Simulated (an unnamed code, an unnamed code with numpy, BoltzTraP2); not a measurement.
**Carriers in CsKF2 (invented, CuAu-ordered zincblende type)**

How do electrons and holes move in CsKF2 (invented, CuAu-ordered zincblende type)? Find the band edges, their curvature and the transport coefficients against doping.

Main program and level: unnamed code; DFT PBE, scalar-relativistic, plane waves, PAW.

Most raw output is cut from this account.

### 1. The starting structure

The structure is tetragonal, space group P-4m2 (No. 115). Conventional cell: a = 4.499 Å, b = 4.499 Å, c = 6.362 Å, α = 90.00°, β = 90.00°, γ = 90.00°. Nearest to K lie 4 F at 2.76 Å. Nearest to Cs lie 4 F at 2.76 Å. F has 2 Cs at 2.76 Å and 2 K at 2.76 Å nearest. Farther neighbours and most contacts between anions are not listed.

### 2. A first look on a coarse mesh

A cheap first run: it tells metal from semiconductor and sets the mesh and the occupations of what follows.

Contents of input.yaml:

```yaml
crystal:
  lattice:
    - [4.4989, 0.0, 0.0]
    - [0.0, 4.4989, 0.0]
    - [0.0, 0.0, 6.3624]
  atoms:
    - { symbol: K, position: [0.0, 0.0, 0.0] }
    - { symbol: Cs, position: [0.5, 0.5, 0.5] }
    - { symbol: F, position: [0.0, 0.5, 0.25] }
    - { symbol: F, position: [0.5, 0.0, 0.75] }
kpoints:
  mp_grid: { grid: [4, 4, 4] }
hamiltonian:
  xc: pbe
scf:
  occupations: { method: gaussian, width: 0.1 }
output:
  forces: true
  stress: true
  eigenvalues: true
```

Run with:

```bash
$ dft run input.yaml --threads 2 --pin off --max-ram 5120MiB --backend cpu --events-out ev --progress --plain --runs-dir out
```

Run time: 2.1 s. Hardware: 2 threads of Arm Neoverse V2, shared host; peak memory 0.33 GiB; 4 s of CPU time.

A gap read on the k-mesh alone can miss the band edges.

This step gave:

| Property | Result |
| --- | --- |
| free energy | -8830.0046 eV |
| pressure | -0.01251 GPa |
| energy per atom | -2207.5011 eV |
| volume per atom | 32.19 Å³ |
| VBM k | -0.5, -0.5, 0 |
| CBM k | 0, 0, 0 |
| gap on the ground-state mesh | 4.416 eV |
| direct gap on the ground-state mesh | 4.644 eV |

Force by atom:

```tsv
atom	x (eV/Å)	y (eV/Å)	z (eV/Å)	size
K1	0.000	0.000	0.000	0.000
Cs2	0.000	0.000	0.000	0.000
F3	0.000	0.000	-0.594	0.594
F4	0.000	0.000	0.594	0.594
```

The cell starts near rest (0.0 GPa), and the mesh shows a gap of 4.42 eV.

### 3. Relaxing the structure

Gaps and masses hang on the geometry, which is therefore relaxed at this level first.

input.yaml, the sections that differ from step 2:

```yaml
kpoints:
  mp_grid: { grid: [6, 6, 4] }
scf:
  occupations: { method: gaussian, width: 0.02 }
output:
  forces: true
  stress: true
  eigenvalues: true
  write_density: true
  write_potential: true
  elf: true
  volumetric_format: npy
relax:
  adjacent_minimum: "off"
  f_tol: 0.005
  max_steps: 80
  cell: { stress_tol: 0.05 }
# crystal, hamiltonian: as in step 2
```

Run time: 30 s. Hardware: 2 threads; peak memory 0.39 GiB; 59 s of CPU time.

Relaxation path:

```tsv
step	energy less that of the first step (eV)	largest force component (eV/Å)	pressure (GPa)	volume (Å³)
1	0.0000	0.5935	-0.01	128.78
2	-0.1162	0.0081	-0.53	128.73
3	-0.1247	0.0109	-0.19	126.26
4	-0.1271	0.0008	0.01	124.94
5*	-0.1234	0.0008	-0.06	124.94
6	-0.1239	0.0002	0.00	124.56
7*	-0.1235	0.0002	-0.01	124.56
```

Relaxation steps marked * repeat the geometry before them on a plane-wave basis chosen anew for their cell, so energy and pressure can jump there.

Forces are held to the 8 operations that the run works with; a distortion that breaks them can't arise in this run.

```tsv
conventional cell, symmetrised	before	after	change
a (Å)	4.499	4.448	-1.1 %
b (Å)	4.499	4.448	-1.1 %
c (Å)	6.362	6.297	-1.0 %
volume (Å³/atom)	32.19	31.14	-3.3 %
```

The atoms that moved most (Å, as changes of fractional coordinates times the final cell):

```tsv
atom	dx	dy	dz	length
F3	0.000	0.000	-0.201	0.201
F4	0.000	0.000	0.201	0.201
```

Final coordinates:

```xyz
4
Lattice="4.4476 0.0000 0.0000 0.0000 4.4476 0.0000 0.0000 0.0000 6.2967" Properties=species:S:1:pos:R:3 pbc="T T T"
K     0.0000    0.0000    0.0000
Cs    2.2238    2.2238    3.1483
F     0.0000    2.2238    1.3732
F     2.2238    0.0000    4.9235
```

Numbers from this step:

```yaml
free_energy: -8830.1283 eV
pressure: -0.009286 GPa
energy_per_atom: -2207.5321 eV
volume_per_atom: 31.14 Å³
gap_on_the_ground_state_mesh: 4.545 eV
direct_gap_on_the_ground_state_mesh: 4.787 eV
```

Valence density in the ac plane at fractional y = 0.000, with atoms of K and F within 0.2 Å of it. It is the smooth field of the valence electrons, not physical close to the nuclei.

Values in e/Å³, 19 rows by 14 columns, each cell a mean:
```
 4  3  1  0  0  0  0  0  0  0  0  1  2  4
 2  2  1  0  0  0  1  1  1  0  0  0  1  2
 1  0  0  0  0  1  3  5  2  1  0  0  0  1
 0  0  0  0  0  2  9 12  6  1  0  0  0  0
 0  0  0  0  0  2  7 10  5  1  0  0  0  0
 0  0  0  0  0  1  2  3  2  1  0  0  0  0
 0  0  0  0  0  0  0  0  0  0  0  0  0  0
 0  0  0  0  0  0  0  0  0  0  0  0  0  0
 0  0  0  0  0  0  0  0  0  0  0  0  0  0
 0  0  0  0  0  0  0  0  0  0  0  0  0  0
 0  0  0  0  0  0  0  0  0  0  0  0  0  0
 0  0  0  0  0  0  0  0  0  0  0  0  0  0
 0  0  0  0  0  0  0  0  0  0  0  0  0  0
 0  0  0  0  0  0  0  0  0  0  0  0  0  0
 0  0  0  0  0  0  0  0  0  0  0  0  0  0
 0  0  0  0  0  0  0  0  0  0  0  0  0  0
 2  1  0  0  0  0  0  0  0  0  0  0  1  1
 4  3  1  0  0  0  0  0  0  0  0  1  2  3
 4  4  2  0  0  0  0  0  0  0  0  1  3  4
```
Columns run along a (4.4 Å), rows up along c (6.3 Å). Atoms in or near the plane, at fractional coordinates: K at (0.00, 0.00), F at (0.50, 0.78).

Electrostatic potential energy in the ac plane at fractional y = 0.000, with atoms of K and F within 0.2 Å of it. With pseudopotentials it is smooth inside the atoms' cores, unlike the true potential.

Ten even steps from '0' (-41 eV) to '9' (8 eV), each cell a mean:
```
00489999999620
23689998999852
67899832599987
89999400179998
99999510289999
99999854699999
99999999999999
99999999999999
99999999999999
99999999999999
99999999999999
99999999999999
99999999999999
99999999999999
99999999999999
88899999999988
35789999999864
01589999998730
00379999998610
```
Columns run along a (4.4 Å; values clipped at the 3rd and 97th percentile), rows up along c (6.3 Å). Atoms in or near the plane, at fractional coordinates: K at (0.00, 0.00), F at (0.50, 0.78).

ELF in the ac plane at fractional y = 0.000, with atoms of K and F within 0.2 Å of it. It is the smooth field of the valence electrons, not physical close to the nuclei.

Ten even steps from '_' (0.00) to '@' (0.87), each cell a mean:
```
%%@@@@++__..==++--__..##@@@@
@@@@##....++%%%%##--__==%%@@
@@##--__==%%@@%%@@##::..++%%
--::__..**@@##**%%%%++____::
______--##@@%%##%%%%**..____
______--**%%@@@@@@##++::____
______::--++####**++--..____
________..::::--::....______
____________________________
____________________________
____________________________
____________________________
____________________________
____________________________
::..____________________....
##**==..______________::++##
@@@@%%++..__________::##@@@@
@@@@@@##::__________--%%@@@@
**@@@@##..__....____--@@@@%%
```
Columns run along a (4.4 Å), rows up along c (6.3 Å). Atoms in or near the plane, at fractional coordinates: K at (0.00, 0.00), F at (0.50, 0.78).

### 4. Tight relaxation

The runs that follow take small differences, which need a base closer to rest than an ordinary relaxation gives.

Contents of input.yaml:

```yaml
crystal:
  lattice:
    - [4.4476447792, 0.0, 0.0]
    - [0.0, 4.4476447792, 0.0]
    - [0.0, 0.0, 6.2966908614]
  atoms:
    - { symbol: K, position: [0.0, 0.0, 0.0] }
    - { symbol: Cs, position: [0.5, 0.5, 0.5] }
    - { symbol: F, position: [0.0, 0.5, 0.2180778821] }
    - { symbol: F, position: [0.5, 0.0, 0.7819221179] }
kpoints:
  mp_grid: { grid: [6, 6, 4] }
hamiltonian:
  xc: pbe
scf:
  occupations: { method: fixed }
output:
  forces: true
  stress: true
  eigenvalues: true
relax:
  adjacent_minimum: "off"
  f_tol: 0.001
  max_steps: 60
  cell: { stress_tol: 0.01 }
```

Elapsed: 12 s, on 2 threads; peak memory 0.37 GiB; 23 s of CPU time.

Little changed from the start: no atom moved by 0.005 Å and no cell edge by 0.1 %.

Numbers from this step:

| Property | Result |
| --- | --- |
| pressure | -6.16e-4 GPa |
| volume per atom | 31.12 Å³ |
| direct gap on the ground-state mesh | 4.788 eV |

### 5. Band mesh and path

A mesh of 14×14×10 points at fixed density shows where the extrema lie and feeds the interpolation.

Contents of input.yaml:

```yaml
crystal:
  lattice:
    - [4.4466862271, 0.0, 0.0]
    - [0.0, 4.4466862271, 0.0]
    - [0.0, 0.0, 6.2961968927]
  atoms:
    - { symbol: K, position: [0.0, 0.0, 0.0] }
    - { symbol: Cs, position: [0.5, 0.5, 0.5] }
    - { symbol: F, position: [0.0, 0.5, 0.2180786511] }
    - { symbol: F, position: [0.5, 0.0, 0.7819213489] }
kpoints:
  mp_grid: { grid: [6, 6, 4] }
  band_path:
    path:
      - [[0.0, 0.0, 0.0], [0.0, 0.5, 0.0], [0.5, 0.5, 0.0], [0.0, 0.0, 0.0], [0.0, 0.0, 0.5], [0.0, 0.5, 0.5], [0.5, 0.5, 0.5], [0.0, 0.0, 0.5]]
      - [[0.0, 0.5, 0.0], [0.0, 0.5, 0.5]]
      - [[0.5, 0.5, 0.0], [0.5, 0.5, 0.5]]
    npoints: 8
hamiltonian:
  xc: pbe
scf:
  occupations: { method: gaussian, width: 0.01 }
  n_extra_bands: 10
output:
  eigenvalues: true
  boltztrap: { nscf_kmesh: [14, 14, 10] }
checkpoint:
  read: start.run
  write: ck
  compress: false
  write_wavefunctions: false
  write_every: 100000
```

Wall time 35 s (2 threads); peak memory 0.56 GiB.

Numbers from this step:

| Property | Result |
| --- | --- |
| free energy | -8830.1285 eV |
| direct gap on the ground-state mesh | 4.787 eV |

Electronic bands along the path, in eV, zero at the Fermi level of the run; v1 is the highest filled band, c1 the lowest empty one:

```tsv
point	v4	v3	v2	v1	c1	c2	c3	c4
Γ	-2.81	-2.77	-2.52	-2.52	2.27	4.54	4.69	7.71
halfway	-2.79	-2.68	-2.56	-2.54	3.03	4.80	4.95	6.79
X	-2.74	-2.62	-2.58	-2.56	4.22	4.59	5.65	5.88
halfway	-2.72	-2.61	-2.55	-2.38	4.32	4.76	5.07	5.54
M	-2.70	-2.52	-2.52	-2.27	3.91	5.01	5.01	5.43
halfway	-2.74	-2.63	-2.62	-2.44	3.67	4.95	4.99	5.73
Γ	-2.81	-2.77	-2.52	-2.52	2.27	4.54	4.69	7.71
halfway	-2.79	-2.79	-2.54	-2.54	2.63	4.42	4.91	6.84
Z	-2.76	-2.76	-2.57	-2.57	3.24	3.99	5.51	5.79
halfway	-2.76	-2.75	-2.60	-2.54	3.84	4.18	5.98	6.02
R	-2.75	-2.63	-2.61	-2.51	4.42	4.60	5.82	6.18
halfway	-2.75	-2.59	-2.55	-2.46	4.55	4.76	4.90	6.42
A	-2.74	-2.50	-2.50	-2.41	4.06	4.92	4.92	6.10
halfway	-2.76	-2.70	-2.56	-2.51	4.28	4.39	5.58	6.54
Z	-2.76	-2.76	-2.57	-2.57	3.24	3.99	5.51	5.79
jump to X	-2.74	-2.62	-2.58	-2.56	4.22	4.59	5.65	5.88
halfway	-2.75	-2.63	-2.58	-2.54	4.40	4.51	5.79	5.80
R	-2.75	-2.63	-2.61	-2.51	4.42	4.60	5.82	6.18
jump to M	-2.70	-2.52	-2.52	-2.27	3.91	5.01	5.01	5.43
halfway	-2.74	-2.51	-2.51	-2.33	3.98	4.96	4.96	5.69
A	-2.74	-2.50	-2.50	-2.41	4.06	4.92	4.92	6.10
```

On this path the gap is indirect, 4.54 eV, with the valence top at M and the conduction bottom at Γ. The least direct gap is 4.79 eV.

### 6. Curvature at the band edges

The curvature is taken from levels at small steps around each extremum, in 13 directions and at two step lengths.

input.yaml, the sections that differ from step 5:

```yaml
kpoints:
  mp_grid: { grid: [6, 6, 4] }
output:
  eigenvalues: true
  eigenstates:
    kpoints:
      - [0.0, 0.0, 0.0]
      - [0.005661697, 0.0, 0.0]
      - [0.0, 0.005661697, 0.0]
      - [0.0, 0.0, 0.008016567]
      - [0.004003424, 0.004003424, 0.0]
      - [0.004003424, -0.004003424, 0.0]
      - [0.004003424, 0.0, 0.005668569]
      - [0.004003424, 0.0, -0.005668569]
      [... 98 more points cut here ...]
# crystal, hamiltonian, scf, checkpoint: as in step 5
```

It took 17 s on 2 threads; peak memory 0.43 GiB.

Numbers from this step:

```
gap                             : 4.545 eV
least direct gap at the extrema : 4.787 eV
```

Principal masses from central differences at 0.008 and 0.03 1/Å; none where several bands meet, where no mass tensor could be fitted or where the gap at the point is too small for a parabola. Band extrema:

```tsv
band	point	k1	k2	k3	valleys in the zone	degeneracy	E - E_VBM (eV)	direct gap there (eV)	m1 (m_e)	m2 (m_e)	m3 (m_e)	DOS mass of one valley (m_e)	conductivity mass (m_e)	non-parabolicity (1/eV)
conduction	Γ	0	0	0	1	1	4.545	4.787	0.543	0.543	0.611	0.565	0.564	-
valence	M	-0.5	-0.5	0	1	1	0	6.182	4	4.31	4.31	4.2	4.2	-
```

Cartesian directions of the cell. Directional masses, by row:

```tsv
band	point	branch from the edge	offset from the edge (eV)	m along 100 (m_e)	m along 010 (m_e)	m along 001 (m_e)	m along 110 (m_e)	m along 101 (m_e)	m along 011 (m_e)	m along 111 (m_e)
conduction	Γ	1	0	0.543	0.543	0.612	0.543	0.575	0.575	0.564
valence	M	1	0	4.31	4.31	3.92	4.27	4.2	4.2	4.19
```

Band alignment, in eV, zero at the valence-band maximum:

```tsv
	energy (eV)
conduction Γ	4.54
valence M	0.00
```

The refined gap is 4.545 eV, within a few meV of the value on the ground-state mesh. Spin–orbit coupling is left out, and with these heavy atoms it can move the edges and change the masses.

### 7. Transport from the interpolated bands

Boltzmann transport with one relaxation time: doping only moves the chemical potential, and τ drops out of the Seebeck and Hall coefficients.

This step: DFT PBE, scalar-relativistic, plane waves, PAW (unnamed code with numpy post-processing).

Numbers from this step:

| Property | Result |
| --- | --- |
| hole density-of-states mass at 300 K | 4.47 m_e, all valleys |
| electron density-of-states mass at 300 K | 0.571 m_e, all valleys; rough where light |
| gap used | 4.545 eV |

Rigid bands, constant relaxation time; rows that the mesh does not resolve are left out; y agrees with x. Transport, by row, the first 40 of 48 rows:

```tsv
T (K)	doping (cm^-3, + holes)	mu - E_VBM (eV)	S x (uV/K)	S z (uV/K)	sigma/tau x (1/(Ω m s))	sigma/tau z (1/(Ω m s))	kappa_e/tau x (W/(m K s))	kappa_e/tau z (W/(m K s))	S² sigma/tau x (W/(m K² s))	S² sigma/tau z (W/(m K² s))	R_H, B along z (cm³/C)	Lorenz number (1e-8 V²/K²)	conductivity mass (m_e)	minority/majority carriers	mean S with tau ~ 1/DOS (uV/K)
300	-1.00e21	5.129	-18.2	-16.9	4.31e19	3.64e19	3.14e14	2.64e14	1.42e10	1.04e10	-0.00623	2.43	0.69	1.60e-87	-8.2
300	-3.00e20	4.819	-39	-38.4	1.43e19	1.25e19	1.02e14	8.89e13	2.18e10	1.84e10	-0.0208	2.37	0.618	8.80e-82	-23.6
300	-1.00e20	4.676	-77.2	-76.7	4.95e18	4.36e18	3.31e13	2.91e13	2.95e10	2.57e10	-0.0624	2.23	0.593	6.60e-79	-52
300	-3.00e19	4.595	-146.8	-146.3	1.51e18	1.34e18	9.22e12	8.13e12	3.26e10	2.86e10	-0.208	2.03	0.582	5.10e-77	-110.7
300	-1.00e19	4.551	-228.8	-228.2	5.06e17	4.49e17	2.92e12	2.58e12	2.65e10	2.34e10	-0.626	1.92	0.579	8.40e-76	-186.8
300	-3.00e18	4.514	-327.6	-327	1.52e17	1.35e17	8.58e11	7.59e11	1.63e10	1.44e10	-2.09	1.88	0.577	1.20e-74	-282.9
300	-1.00e18	4.484	-420.7	-420.2	5.08e16	4.51e16	2.84e11	2.51e11	8.99e9	7.96e9	-6.26	1.86	0.577	1.10e-73	-375.3
300	-1.00e17	4.423	-618.5	-617.9	5.08e15	4.51e15	2.83e10	2.50e10	1.94e9	1.72e9	-62.5	1.86	0.576	1.20e-71	-572.7
300	1.00e17	0.2009	879.7	864.9	5.62e14	5.51e14	2.93e9	2.15e9	4.35e8	4.12e8	63.9	1.6	5.05	1.20e-71	816.8
300	1.00e18	0.1414	681.3	666.5	5.62e15	5.51e15	2.93e10	2.15e10	2.61e9	2.45e9	6.39	1.6	5.05	1.20e-73	618.4
300	3.00e18	0.1129	586.7	571.9	1.68e16	1.65e16	8.80e10	6.46e10	5.80e9	5.41e9	2.13	1.6	5.05	1.30e-74	523.9
300	1.00e19	0.0815	483.3	468.3	5.61e16	5.50e16	2.93e11	2.15e11	1.31e10	1.21e10	0.639	1.6	5.06	1.10e-75	420.4
300	3.00e19	0.0524	389.4	374.2	1.68e17	1.64e17	8.80e11	6.43e11	2.54e10	2.30e10	0.213	1.6	5.08	1.20e-76	326.7
300	1.00e20	0.0189	288.5	272.3	5.52e17	5.37e17	2.93e12	2.11e12	4.60e10	3.98e10	0.064	1.62	5.15	1.00e-77	226
300	3.00e20	-0.016	201.5	182.3	1.60e18	1.53e18	8.75e12	6.06e12	6.51e10	5.08e10	0.0214	1.66	5.36	8.80e-79	139.1
300	1.00e21	-0.0664	120.1	89.4	4.78e18	4.18e18	2.76e13	1.67e13	6.89e10	3.34e10	0.00645	1.74	6.15	3.80e-80	55.2
600	-1.00e21	5.124	-36.4	-33.5	4.29e19	3.61e19	6.12e14	5.07e14	5.68e10	4.05e10	-0.00623	2.37	0.694	8.40e-44	-16.4
600	-3.00e20	4.811	-75.7	-74.7	1.42e19	1.24e19	1.89e14	1.64e14	8.13e10	6.89e10	-0.0208	2.22	0.623	1.20e-40	-47.9
600	-1.00e20	4.66	-137.1	-136.3	4.89e18	4.29e18	5.99e13	5.24e13	9.18e10	7.98e10	-0.0624	2.04	0.601	6.70e-39	-100.3
600	-3.00e19	4.56	-225.4	-224.6	1.49e18	1.31e18	1.71e13	1.50e13	7.55e10	6.61e10	-0.208	1.92	0.592	1.50e-37	-182.2
600	-1.00e19	4.492	-315.1	-314.3	4.97e17	4.39e17	5.59e12	4.90e12	4.94e10	4.34e10	-0.625	1.87	0.59	1.70e-36	-269.4
600	-3.00e18	4.425	-417.1	-416.2	1.49e17	1.32e17	1.66e12	1.46e12	2.60e10	2.29e10	-2.08	1.85	0.589	2.10e-35	-370.3
600	-1.00e18	4.367	-511.2	-510.4	4.98e16	4.40e16	5.53e11	4.85e11	1.30e10	1.15e10	-6.25	1.85	0.588	1.90e-34	-464.2
600	-1.00e17	4.248	-709.4	-708.6	4.98e15	4.40e15	5.53e10	4.85e10	2.51e9	2.21e9	-62.5	1.84	0.588	1.90e-32	-662.2
600	1.00e17	0.4722	982.2	940.6	3.73e14	2.91e14	3.04e9	1.34e9	3.60e8	2.57e8	76.6	1.19	8.15	1.90e-32	907.3
600	1.00e18	0.3531	783.8	742.2	3.73e15	2.90e15	3.04e10	1.34e10	2.29e9	1.60e9	7.66	1.19	8.15	1.90e-34	708.9
600	3.00e18	0.2963	689.2	647.5	1.12e16	8.71e15	9.13e10	4.01e10	5.31e9	3.65e9	2.55	1.19	8.16	2.10e-35	614.3
600	1.00e19	0.2339	585.5	543.8	3.73e16	2.90e16	3.04e11	1.33e11	1.28e10	8.57e9	0.766	1.19	8.17	1.90e-36	510.6
600	3.00e19	0.1769	491.1	449.2	1.12e17	8.65e16	9.10e11	3.99e11	2.69e10	1.75e10	0.256	1.2	8.19	2.10e-37	416.1
600	1.00e20	0.1136	388.3	345.9	3.68e17	2.84e17	3.01e12	1.32e12	5.55e10	3.39e10	0.0769	1.2	8.29	1.90e-38	313.1
600	3.00e20	0.0541	296.3	252.3	1.07e18	8.10e17	8.85e12	3.83e12	9.43e10	5.15e10	0.0258	1.21	8.57	2.00e-39	220.3
600	1.00e21	-0.0167	200.8	151.8	3.27e18	2.28e18	2.74e13	1.16e13	1.32e11	5.27e10	0.0079	1.25	9.57	1.50e-40	122.5
900	-1.00e21	5.117	-54.3	-48.8	4.25e19	3.55e19	8.85e14	7.03e14	1.26e11	8.46e10	-0.00624	2.28	0.701	5.30e-29	-25
900	-3.00e20	4.797	-108	-105.9	1.40e19	1.22e19	2.66e14	2.26e14	1.63e11	1.36e11	-0.0208	2.1	0.632	1.10e-26	-71.6
900	-1.00e20	4.631	-180.9	-179.4	4.81e18	4.21e18	8.47e13	7.28e13	1.57e11	1.35e11	-0.0625	1.95	0.612	2.70e-25	-138.1
900	-3.00e19	4.507	-275.5	-274.2	1.46e18	1.28e18	2.47e13	2.13e13	1.11e11	9.63e10	-0.208	1.87	0.604	4.50e-24	-229
900	-1.00e19	4.413	-367.4	-366.1	4.88e17	4.29e17	8.14e12	7.03e12	6.59e10	5.75e10	-0.625	1.84	0.602	4.60e-23	-319.5
900	-3.00e18	4.316	-470.2	-468.9	1.47e17	1.29e17	2.43e12	2.10e12	3.24e10	2.83e10	-2.08	1.83	0.601	5.30e-22	-421.7
900	-1.00e18	4.23	-564.6	-563.2	4.89e16	4.30e16	8.09e11	7.00e11	1.56e10	1.36e10	-6.25	1.83	0.601	4.80e-21	-516
900	-1.00e17	4.051	-762.9	-761.5	4.89e15	4.30e15	8.09e10	6.99e10	2.84e9	2.49e9	-62.5	1.83	0.601	4.90e-19	-714.2
```

Mean of the diagonal. Seebeck coefficient against p-type doping:

```tsv
p-type doping (cm^-3)	300 K (μV/K)	600 K (μV/K)	900 K (μV/K)
1.0e17	875	968	1029
1.0e18	676	770	830
3.0e18	582	675	736
1.0e19	478	572	632
3.0e19	384	477	538
1.0e20	283	374	434
3.0e20	195	282	340
1.0e21	110	184	240
```

(Part 1 of 2 ends here.)

[Launcher and loader lines and one remark on files are left out of these logs.]

[Logs are printed without paths, hosts, clocks, repeated set-up lines and the standing remarks that a program may print on its own settings, such as how far it seeks lower states.]

[Hosts, paths, dates, database ids (printed as entryN), source tags and the programs' standing remarks are cut or masked in the printed files.]
